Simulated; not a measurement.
**WS2/WSe2 (van der Waals superlattice) (P3m1): the gap up the ladder of methods**

What gap does each level of theory give for WS2/WSe2 (van der Waals superlattice) (P3m1), and in what time?

Main program and level: unnamed code; density functionals, hybrids and G0W0, plane waves, PAW.

**1. The structure**

Symmetry: P3m1, No. 156, trigonal system. The conventional cell has a = 3.170 Å, b = 3.170 Å, c = 12.098 Å, α = 90.00°, β = 90.00°, γ = 120.00°. W has 6 S at 2.40 Å nearest. Nearest to S lie 3 W at 2.40 Å. W has 6 Se at 2.50 Å nearest. Nearest to Se lie 3 W at 2.50 Å. Nearest to Se lie 3 W at 2.50 Å. Farther neighbours and most contacts between anions are not listed.

The structure was relaxed with PBEsol-D3(BJ). The runs that relaxed it are not among those shown. Spin-orbit coupling is left out unless a step names it.

The logs state that the PAW files were generated under PBE.

**2. PBEsol on the 12×12×2 mesh**

Levels along a band path and on the mesh show where this functional puts the band edges.

This step: DFT, PBEsol, plane waves, PAW; PAW set soft_1.

input.yaml

```yaml
crystal:
  lattice:
    - [3.1704869333, 0.0, 0.0]
    - [-1.5852434667, 2.7457222266, 0.0]
    - [0.0, 0.0, 12.0980131729]
  atoms:
    - { symbol: W, position: [0.3333333333, 0.6666666667, 0.245847943] }
    - { symbol: S, position: [0.6666666667, 0.3333333333, 0.3741649112] }
    - { symbol: S, position: [0.6666666667, 0.3333333333, 0.1175302787] }
    - { symbol: W, position: [0.6666666667, 0.3333333333, 0.7462670013] }
    - { symbol: Se, position: [0.3333333333, 0.6666666667, 0.887178422] }
    - { symbol: Se, position: [0.3333333333, 0.6666666667, 0.605352138] }
kpoints:
  mp_grid: { grid: [12, 12, 2] }
  band_path:
    path:
      - [[0.0, 0.0, 0.0], [0.5, 0.0, 0.0], [0.33333333, 0.33333333, 0.0], [0.0, 0.0, 0.0], [0.0, 0.0, 0.5], [0.5, 0.0, 0.5], [0.33333333, 0.33333333, 0.5], [0.0, 0.0, 0.5]]
      - [[0.5, 0.0, 0.5], [0.5, 0.0, 0.0]]
      - [[0.33333333, 0.33333333, 0.5], [0.33333333, 0.33333333, 0.0]]
    npoints: 10
hamiltonian:
  xc: pbesol
  pseudopotentials: { kind: paw, paw: { folder: soft_1 }, xc_functional: pbe }
scf:
  occupations: { method: fermi_dirac, width: 0.02 }
  n_extra_bands: 6
output:
  eigenvalues: true
  forces: true
  stress: true
  write_density: true
  write_potential: true
  elf: true
  volumetric_format: npy
```

The run is started by

```
$ dft run input.yaml --threads 3 --pin off --max-ram 92160MiB --backend cuda --events-out ev --progress --plain --runs-dir out --devices 1 --max-vram 13GiB
```

Numbers of over 12 decimals in the logs are rounded to 6 here.

The program printed:

```text
scf.n_extra_bands = 6 over 36 filled bands (N_el = 72.0): the run solves 42 bands
GPUs: using 1 of 1 available (devices: 1).
Engine: dft, x86_64-unknown-linux-gnu
Pseudopotentials: kind: paw
Pseudopotential: W, paw, valence charge 14, recommended cutoff 420 eV (normal), soft_1/W.paw
Pseudopotential: S, paw, valence charge 6, recommended cutoff 420 eV (normal), soft_1/S.paw
Pseudopotential: Se, paw, valence charge 16, recommended cutoff 420 eV (normal), soft_1/Se.paw
Functional definition: PBEsol
  exchange = pbesol_x
  correlation = pbesol_c
device memory: the entry about to start is reckoned to put 3.1 GiB on a device that reports 67.7 GiB free (of which the cap on the GPU budget leaves the run 13.0 GiB)
GPU FFT provider: cuFFT
GPU libraries: cuBLAS 13.8.2, cuFFT 12.4.0, cuSOLVER 12.3.4
Crystal: 6 atoms, lattice volume = 105.317 Å³
Basis set: ecut = 420 eV, 2045 PW (Γ), exchange–correlation on 48×48×162 points (8 copies of the dense FFT grid, shifted against one another)
Bands: 42, of which v1, the nominal top of the filled ones, is band 36 counted from 1 (35 counted from 0)
Symmetry: 6 space group operations
Space group: P3m1 (ITA 156), of the structure as read, at distance tolerance 4.7e-5 Å
k-points: 38 of 288 (time reversal used)
Non-local potential: W, projectors of the file, l = 0: 3, l = 1: 2, l = 2: 2, l = 3: 1
Non-local potential: S, projectors of the file, l = 0: 2, l = 1: 2, l = 2: 1
Non-local potential: Se, projectors of the file, l = 0: 2, l = 1: 2, l = 2: 3, l = 3: 1
PAW form: soft (Blöchl's): semilocal exchange-correlation on the pseudo side does not see the compensation charge
PAW frozen core: W, regenerated for the run's functional, and the local potential with it (the file was generated under x = pbe(κ = 0.804, μ = 0.219515), c = pbe(β = 0.066725))
PAW frozen core: S, regenerated for the run's functional, and the local potential with it (the file was generated under x = pbe(κ = 0.804, μ = 0.219515), c = pbe(β = 0.066725))
PAW frozen core: Se, regenerated for the run's functional, and the local potential with it (the file was generated under x = pbe(κ = 0.804, μ = 0.219515), c = pbe(β = 0.066725))
PAW one-centre angular grid: W, 590 points (default); XC on 64 Gauss nodes
PAW one-centre angular grid: S, 110 points (default); XC on 64 Gauss nodes
PAW one-centre angular grid: Se, 590 points (default); XC on 64 Gauss nodes
Initial density: superposition of atomic densities (chi_scale 0.1, normalization cell, long waves kept (reshape's long-wave potential 0.04 eV rms))
Initial wavefunctions: pseudopotential atomic-orbital guess
GPU buffer pool allocated for 46656 grid points (all kernels)
GPU transforms: local potential and band sums: pruned to the plane-wave sphere, on 24×24×81
Functional: x = pbesol(κ = 0.804, μ = 0.123457), c = pbesol(β = 0.046)
SCF iter   1: F=—  HF=-33138.923839 eV  |F-HF|=—  |Δ(HF+E_count)|=         —  Δρ=4.18e-2  dr2=5.74e0  ethr=3.10e-3  ⟨swp⟩=7.3  Hψ=6681  notcnv=0
preconditioner: auto → Resta (q_TF=auto, 2.561 Å⁻¹)  ε∞=7.7  [insulator: Δε(μ)=0.599 eV  Ē_g=8.392 eV  σ=0.020 eV  W_gap=1.00  n_scr=38 (ndim 8)  ℏωp=21.7 eV  f_vac=0.000  D(μ)=0.00/eV (n_scr^D=0)  ε∞_Penn≈7.7]
SCF iter   2: F=—  HF=-33138.071992 eV  |F-HF|=—  |Δ(HF+E_count)|=   8.52e-1  Δρ=2.33e-2  dr2=1.61e0  ethr=3.10e-3  ⟨swp⟩=2.4  Hψ=2275  notcnv=0  defer=57
SCF iter   3: F=—  HF=-33137.721622 eV  |F-HF|=—  |Δ(HF+E_count)|=   3.50e-1  Δρ=4.25e-3  dr2=2.12e-2  ethr=2.23e-3  ⟨swp⟩=3.0  Hψ=3303  notcnv=0  defer=57
SCF iter   4: F=—  HF=-33137.719536 eV  |F-HF|=—  |Δ(HF+E_count)|=   2.09e-3  Δρ=1.08e-3  dr2=2.45e-3  ethr=2.95e-5  ⟨swp⟩=2.4  Hψ=3214  notcnv=0  defer=57
SCF iter   5: F=—  HF=-33137.718932 eV  |F-HF|=—  |Δ(HF+E_count)|=   6.04e-4  Δρ=5.09e-4  dr2=4.80e-4  ethr=3.40e-6  ⟨swp⟩=2.0  Hψ=2973  notcnv=0  defer=57
SCF iter   6: F=—  HF=-33137.718926 eV  |F-HF|=—  |Δ(HF+E_count)|=   6.18e-6  Δρ=1.99e-4  dr2=4.32e-5  ethr=6.67e-7  ⟨swp⟩=2.0  Hψ=2831  notcnv=0  defer=57
SCF iter   7: F=—  HF=-33137.719227 eV  |F-HF|=—  |Δ(HF+E_count)|=   3.01e-4  Δρ=4.60e-5  dr2=2.04e-6  ethr=6.00e-8  ⟨swp⟩=2.0  Hψ=2849  notcnv=0  defer=57
SCF iter   8: F=—  HF=-33137.719229 eV  |F-HF|=—  |Δ(HF+E_count)|=   2.64e-6  Δρ=9.32e-6  dr2=1.13e-7  ethr=2.84e-9  ⟨swp⟩=2.0  Hψ=2203  notcnv=0  defer=57
SCF iter   9: F=-33137.719229 eV  HF=-33137.719229 eV  |F-HF|=3.64e-10  |Δ(HF+E_count)|=   1.04e-7  Δρ=3.41e-6  dr2=8.02e-9  ethr=1.39e-10  ⟨swp⟩=19.7  Hψ=17241  notcnv=0
SCF 1 converged in 9 iterations: F = -33137.719229 eV  dr2 = 8.02e-9
[...]
device memory: the entry about to start is reckoned to put 2.1 GiB on a device that reports 73.3 GiB free (of which the cap on the GPU budget leaves the run 13.0 GiB)
NSCF: frozen V_eff on 93 k-points
SCF converged after 9 iterations
Free energy (F): -33137.719229 eV
Harris-Foulkes:  -33137.719229 eV  (|F-HF|=3.64e-10)
Internal energy: -33137.719229 eV  (E = F + TS)
E sigma→0 (E₀):  -33137.719229 eV
Fermi energy:    13.868052 eV
--- Per-component energies (eV) ---
  E_band       = -962.682619
  E_kinetic    = 1285.108501
  E_local      = -8913.507621  (includes V_loc(G=0)·N_el)
  E_nonlocal   = -681.092833
  E_hartree    = 4443.158442
  E_xc         = -881.191966
  E_vxc        = -813.734115  (∫ρ·V_xc dr)
  E_paw        = -22259.331135  (= ΣΔE_a)
  E_vpaw       = -725.770562  (= ΣTr[D̂ρ^β])
  E_aug_tail   = -0.000400  (compensation charges beyond the density's cutoff)
  E_ewald      = -6133.446735
  E_core_change = 2.584518  (= ΣΔE_core)
  E_smearing   = -0.000000  (= −TS)
  E_closure    = 0.000000  (closes the sum)
  Σ components = -33137.719229   (vs F -33137.719229, Δ=0.00e0)
--- Forces (eV/Å), atoms counted from 1 ---
  atom   1  W      0.00000000     0.00000000     0.00317367
  atom   2  S     -0.00000000    -0.00000000    -0.01276294
  atom   3  S      0.00000000    -0.00000000     0.01977461
  atom   4  W     -0.00000000    -0.00000000    -0.00342704
  atom   5  Se     0.00000000     0.00000000    -0.01776339
  atom   6  Se     0.00000000     0.00000000     0.01100469
  max |Σ_I F_I| component: 3.89e-7 eV/Å
--- Stress (GPa, compression-positive) ---
        4.138385       0.000000      -0.000000
        0.000000       4.138385      -0.000000
       -0.000000      -0.000000       4.255480
  P = ⅓ Tr σ = 4.1774 GPa (41.774 kbar)
--- Band table (eV; the first three rows and the last of 38) ---
  k-point 0: bands = [... 32 lower, 12.3606, 12.3606, 12.5218, 13.5433, 15.5076, 15.5076, 15.6805, 15.6805, ... 2 higher]
  k-point 1: bands = [... 32 lower, 12.3579, 12.3579, 13.2266, 13.3605, 15.5031, 15.5031, 15.6975, 15.6975, ... 2 higher]
  k-point 2: bands = [... 32 lower, 12.0488, 12.1540, 12.7109, 13.2790, 15.4491, 15.5576, 15.5628, 15.7262, ... 2 higher]
  k-point 37: bands = [... 32 lower, 10.2032, 10.5821, 12.5500, 13.1701, 14.4197, 15.3946, 15.6817, 15.8627, ... 2 higher]
```

It took 9.6 s on 1 × NVIDIA H100 80GB HBM3 (shared by 6 runs) with 3 threads of AMD EPYC 7R13 (Zen 3), shared host; peak memory 1 GiB.

Reading the cycles: dr2 is the Hartree energy of the density residual (eV), the measure of convergence; HF is the Harris–Foulkes estimate of the energy, which meets the free energy F at convergence.

Numbers from this step:

| Quantity | Value |
| --- | --- |
| pressure | 4.177 GPa |
| filled bands | 36 |
| gap | 0.6853 eV |
| valence top at | Γ |
| conduction bottom at | k = (0.167, 0.167, 0.000) |
| least direct gap | 1.148 eV |

Over mesh and path the gap is 0.685 eV, from k = Γ to k = (0.167, 0.167, 0.000). The least direct gap found is 1.148 eV, at k = (0.333, 0.333, 0.000). The pressure in this cell is 4 GPa; the cell is kept.

**3. PBEsol+SOC on the 12×12×2 mesh**

This run has two-component orbitals with spin-orbit coupling.

This step: DFT, PBEsol with spin-orbit coupling, plane waves, PAW; PAW set soft_1.

input.yaml

```yaml
crystal:
  lattice:
    - [3.1704869333, 0.0, 0.0]
    - [-1.5852434667, 2.7457222266, 0.0]
    - [0.0, 0.0, 12.0980131729]
  atoms:
    - { symbol: W, position: [0.3333333333, 0.6666666667, 0.245847943] }
    - { symbol: S, position: [0.6666666667, 0.3333333333, 0.3741649112] }
    - { symbol: S, position: [0.6666666667, 0.3333333333, 0.1175302787] }
    - { symbol: W, position: [0.6666666667, 0.3333333333, 0.7462670013] }
    - { symbol: Se, position: [0.3333333333, 0.6666666667, 0.887178422] }
    - { symbol: Se, position: [0.3333333333, 0.6666666667, 0.605352138] }
kpoints:
  mp_grid: { grid: [12, 12, 2] }
  band_path:
    path:
      - [0.0, 0.0, 0.0]
      - [0.5, 0.0, 0.0]
      - [0.33333333, 0.33333333, 0.0]
      - [0.0, 0.0, 0.5]
      - [0.5, 0.0, 0.5]
      - [0.33333333, 0.33333333, 0.5]
      - [0.1666666667, 0.1666666667, 0.0]
    npoints: 1
hamiltonian:
  xc: pbesol
  pseudopotentials: { kind: paw_fr, paw: { folder: soft_1 }, xc_functional: pbe }
scf:
  occupations: { method: fermi_dirac, width: 0.02 }
  n_extra_bands: 12
magnetization:
  noncollinear: true
  spin_orbit: true
output:
  eigenvalues: true
  forces: true
  stress: true
```

The program printed:

```text
[...]
GPUs: using 1 of 1 available (devices: 1).
[...]
non-collinear run that drives no moment, with spin-orbit: no starting moment large enough to seed its density (crystal.atoms[].spin), no starting occupations that ask for one, no magnetisation constraint and no magnetic field, so the semilocal B_xc is pinned to zero
[...]
GPU FFT provider: cuFFT
GPU libraries: cuBLAS 13.8.2, cuFFT 12.4.0, cuSOLVER 12.3.4
Crystal: 6 atoms, lattice volume = 105.317 Å³
Basis set: ecut = 420 eV, 2045 PW (Γ), exchange–correlation on 48×48×162 points (8 copies of the dense FFT grid, shifted against one another)
Bands: 84, of which v1, the nominal top of the filled ones, is band 72 counted from 1 (71 counted from 0)
Symmetry: 6 space group operations + 6 with time reversal
[...]
k-points: 38 of 288 (time reversal used)
[...]
atom   2  S     -0.00000000    -0.00000000    -0.00957800
  atom   3  S      0.00000000    -0.00000000     0.01650842
  atom   4  W     -0.00000000    -0.00000000    -0.00346771
  atom   5  Se     0.00000000     0.00000000    -0.00507072
  atom   6  Se     0.00000000     0.00000000    -0.00161470
  max |Σ_I F_I| component: 7.63e-6 eV/Å
--- Stress (GPa, compression-positive) ---
        4.090002       0.000000      -0.000000
        0.000000       4.090002      -0.000000
       -0.000000      -0.000000       4.295038
  P = ⅓ Tr σ = 4.1583 GPa (41.583 kbar)
--- Band table (eV; the first three rows and the last of 38) ---
  k-point 0: bands = [... 68 lower, 12.5489, 12.5489, 13.5926, 13.5926, 15.4374, 15.4374, 15.4844, 15.4844, ... 8 higher]
  k-point 1: bands = [... 68 lower, 13.3026, 13.3026, 13.3697, 13.3697, 15.4353, 15.4353, 15.4912, 15.4912, ... 8 higher]
  k-point 2: bands = [... 68 lower, 12.7140, 12.7152, 13.3263, 13.3272, 15.3588, 15.3590, 15.5239, 15.5241, ... 8 higher]
  k-point 37: bands = [... 68 lower, 12.3527, 12.7667, 12.9829, 13.3664, 14.3897, 14.4169, 15.2323, 15.3830, ... 8 higher]
[key lines of the parts left out:]
SCF converged after 10 iterations
Magnetization: |M| = 0.0000 μB,  M = (+0.0000, +0.0000, +0.0000) μB
Free energy (F): -33186.303088 eV
Fermi energy:    13.879742 eV
```

It took 19 s on 1 × NVIDIA H100 80GB HBM3 (shared by 6 runs) with 3 threads; peak memory 1.1 GiB; 43 s of CPU time.

Numbers from this step:

```
pressure             : 4.158 GPa
gap                  : 0.5971 eV
valence top at       : Γ
conduction bottom at : k = (0.167, 0.167, 0.000)
least direct gap     : 0.9036 eV
```

Over mesh and listed points the gap is 0.597 eV, from k = Γ to k = (0.167, 0.167, 0.000). The least direct gap found is 0.904 eV, at k = (0.333, 0.333, 0.000). The pressure in this cell is 4 GPa; the cell is kept. PBEsol+SOC against PBEsol: 0.597 − 0.685 = −0.088 eV, with the same mesh, set of files (read in its fully relativistic form for the spin-orbit run) and cutoff, and both edges at the same k points. The spin-orbit run sees mesh and listed points alone, so its gap is an upper bound: the coupling can move an edge off these points, the more so as this crystal has no centre of inversion, and the change over the zone, its sign included where it is small, is not known.

**4. HSE06 on the 6×6×2 mesh**

HSE06 mixes in a quarter of exact exchange at short range.

This step: DFT, HSE06, plane waves, PAW; PAW set soft_1.

Edit input.yaml of step 3 so:

```diff
@@ -13,3 +13,3 @@
 kpoints:
-  mp_grid: { grid: [12, 12, 2] }
+  mp_grid: { grid: [6, 6, 2] }
   band_path:
@@ -25,13 +25,8 @@
 hamiltonian:
-  xc: pbesol
-  pseudopotentials: { kind: paw_fr, paw: { folder: soft_1 }, xc_functional: pbe }
+  xc: hse06
+  pseudopotentials: { kind: paw, paw: { folder: soft_1 } }
 scf:
-  occupations: { method: fermi_dirac, width: 0.02 }
-  n_extra_bands: 12
-magnetization:
-  noncollinear: true
-  spin_orbit: true
+  occupations: { method: fixed }
+  n_extra_bands: 6
 output:
   eigenvalues: true
-  forces: true
-  stress: true
```

The program printed:

```text
[...]
GPUs: using 1 of 1 available (devices: 1).
[...]
davidson cushion auto → on  (no smearing: the cushion is to keep the highest requested band from converging to the state above it; pin scf.eigensolver.cushion to override)
[...]
GPU FFT provider: cuFFT
GPU libraries: cuBLAS 13.8.2, cuFFT 12.4.0, cuSOLVER 12.3.4
Crystal: 6 atoms, lattice volume = 105.317 Å³
Basis set: ecut = 420 eV, 2045 PW (Γ)
[...]
Fermi energy:    13.371064 eV
[...]
--- Band table (eV; the first three rows and the last of 14) ---
  k-point 0: bands = [... 32 lower, 12.0551, 12.0551, 12.0751, 13.3711, 15.9681, 15.9681, 16.0817, 16.0817, ... 2 higher]
  k-point 1: bands = [... 32 lower, 12.0519, 12.0519, 13.0023, 13.1176, 15.9625, 15.9625, 16.1026, 16.1026, ... 2 higher]
  k-point 2: bands = [... 32 lower, 11.2873, 11.7349, 11.9851, 12.3540, 15.4680, 15.6864, 16.0048, 16.2861, ... 2 higher]
  k-point 13: bands = [... 32 lower, 9.4955, 10.0078, 12.3017, 12.9968, 14.6560, 15.7714, 16.1728, 16.4045, ... 2 higher]
[key lines of the parts left out:]
Free energy (F): -33523.805029 eV
```

The job ended after 32 s (1 × NVIDIA H100 80GB HBM3 (shared by 6 runs) with 3 threads; peak memory 1.4 GiB; 45 s of CPU time).

This step gave:

- gap: 1.187 eV
- valence top at: Γ
- conduction bottom at: k = (0.167, 0.167, 0.000)
- least direct gap: 1.565 eV
- exact-exchange fraction: 0.25

Over mesh and listed points the gap is 1.187 eV, from k = Γ to k = (0.167, 0.167, 0.000). The least direct gap found is 1.565 eV, at k = (0.333, 0.333, 0.000). HSE06 against PBEsol: 1.187 − 0.685 = +0.502 eV. The runs also differ in mesh (12×12×2 and 6×6×2), so how much of this comes from the functional alone is not known. The program's warnings for this run: metallic iterate.

**5. G0W0@PBEsol, 9×9×2 mesh, 439 empty bands, screening to 150 eV, PAW set soft_1 files**

G0W0 replaces the xc potential by a self-energy built once from the orbitals of the start. Levels are corrected in the window of bands that the input names, at points of the mesh.

This step: G0W0 on PBEsol, plane waves, PAW; PAW set soft_1.

input.yaml

```yaml
crystal:
  lattice:
    - [3.1704869333, 0.0, 0.0]
    - [-1.5852434667, 2.7457222266, 0.0]
    - [0.0, 0.0, 12.0980131729]
  atoms:
    - { symbol: W, position: [0.3333333333, 0.6666666667, 0.245847943] }
    - { symbol: S, position: [0.6666666667, 0.3333333333, 0.3741649112] }
    - { symbol: S, position: [0.6666666667, 0.3333333333, 0.1175302787] }
    - { symbol: W, position: [0.6666666667, 0.3333333333, 0.7462670013] }
    - { symbol: Se, position: [0.3333333333, 0.6666666667, 0.887178422] }
    - { symbol: Se, position: [0.3333333333, 0.6666666667, 0.605352138] }
kpoints:
  mp_grid: { grid: [9, 9, 2] }
hamiltonian:
  xc: pbesol
  pseudopotentials: { kind: paw, paw: { folder: soft_1 }, xc_functional: pbe }
scf:
  occupations: { method: fixed }
gw:
  n_empty_bands: 439
  ecut_chi: 150.0
  qp_bands: [v2, c2]
  qp_kpoints: band_edges
  screening: { model: contour_deformation }
```

The program printed:

```text
GPUs: using 1 of 1 available (devices: 1).
[...]
GPU FFT provider: cuFFT
GPU libraries: cuBLAS 13.8.2, cuFFT 12.4.0, cuSOLVER 12.3.4
Crystal: 6 atoms, lattice volume = 105.317 Å³
Basis set: ecut = 420 eV, 2045 PW (Γ)
Bands: 44, of which v1, the nominal top of the filled ones, is band 36 counted from 1 (35 counted from 0)
Symmetry: 6 space group operations
[...]
k-points: 24 of 162 (time reversal used)
[...]
1    38     15.5032   -13.6458    -4.3632   -18.3052  0.7609    15.8007    15.7994  root
[...]
23    35     12.5501   -18.6306     0.3517   -18.1505  0.7625    12.4217    12.4219  root
    23    36     13.1701   -18.1255     0.4014   -17.5727  0.7643    13.0186    13.0189  root
    23    37     14.4197   -15.8006    -3.8342   -19.9314  0.7608    14.7173    14.7163  root
    23    38     15.3944   -15.7833    -4.1581   -20.2257  0.7558    15.6799    15.6787  root
[key lines of the parts left out:]
SCF converged after 10 iterations
Free energy (F): -33137.718966 eV
Fermi energy:    13.543273 eV
```

Elapsed: 100 s, on 1 × NVIDIA H100 80GB HBM3 (shared by 6 runs) with 3 threads; peak memory 2.4 GiB; 2.9 min of CPU time.

Numbers from this step:

| Item | Value |
| --- | --- |
| bands summed | 475 |
| RPA ε∞ on this mesh (eigenvalues) | 8.869, 15.09, 15.09 |
| plane waves in the screening matrix | 463 |
| G0W0 gap over the corrected points | 1.164 eV |
| k of the valence top | 0, 0, 0 |
| k of the conduction bottom | 0.1111, 0.2222, 0 |
| starting gap on the mesh | 0.8072 eV |
| Z at the valence top | 0.7622 |
| Z at the conduction bottom | 0.7709 |
| least direct G0W0 gap over the corrected points | 1.591 eV |

Over 17 of 24 irreducible mesh points the G0W0 gap is 1.164 eV, from k = Γ to k = (0.111, 0.222, 0.000). The PBEsol gap of this run on the mesh is 0.807 eV. The two states that bound the G0W0 gap lie that far apart at the start, so the correction of the gap is 1.164 − 0.807 = +0.357 eV.

(Continued in part 2 of 2.)

[Paths, hosts, dates, memory and timing lines, banners, echoed tables and standing remarks are left out of the program output.]

[Logs are printed without paths, hosts, clocks, repeated set-up lines and the standing remarks that a program may print on its own settings, such as how far it seeks lower states.]

[Runs of the session that timed out or met a known fault of the program may be left out.]

[Cells called generated may have been cut or substituted from an entry of the Crystallography Open Database or the Materials Project.]

[Hosts, paths, dates, database ids (printed as entryN), source tags and the programs' standing remarks are cut or masked in the printed files.]

[Where an RPA ε∞ is given, it is that of the G0W0 mesh and is not shown converged in it. Names of k-points follow the symmetry that the program found, which can be lower than the space group named. Band edges on a path are those of the sampled points; other points can move an edge, and change direct to indirect where valleys lie close.]

[Hybrid gaps are those of their k-mesh and are not shown converged in it.]
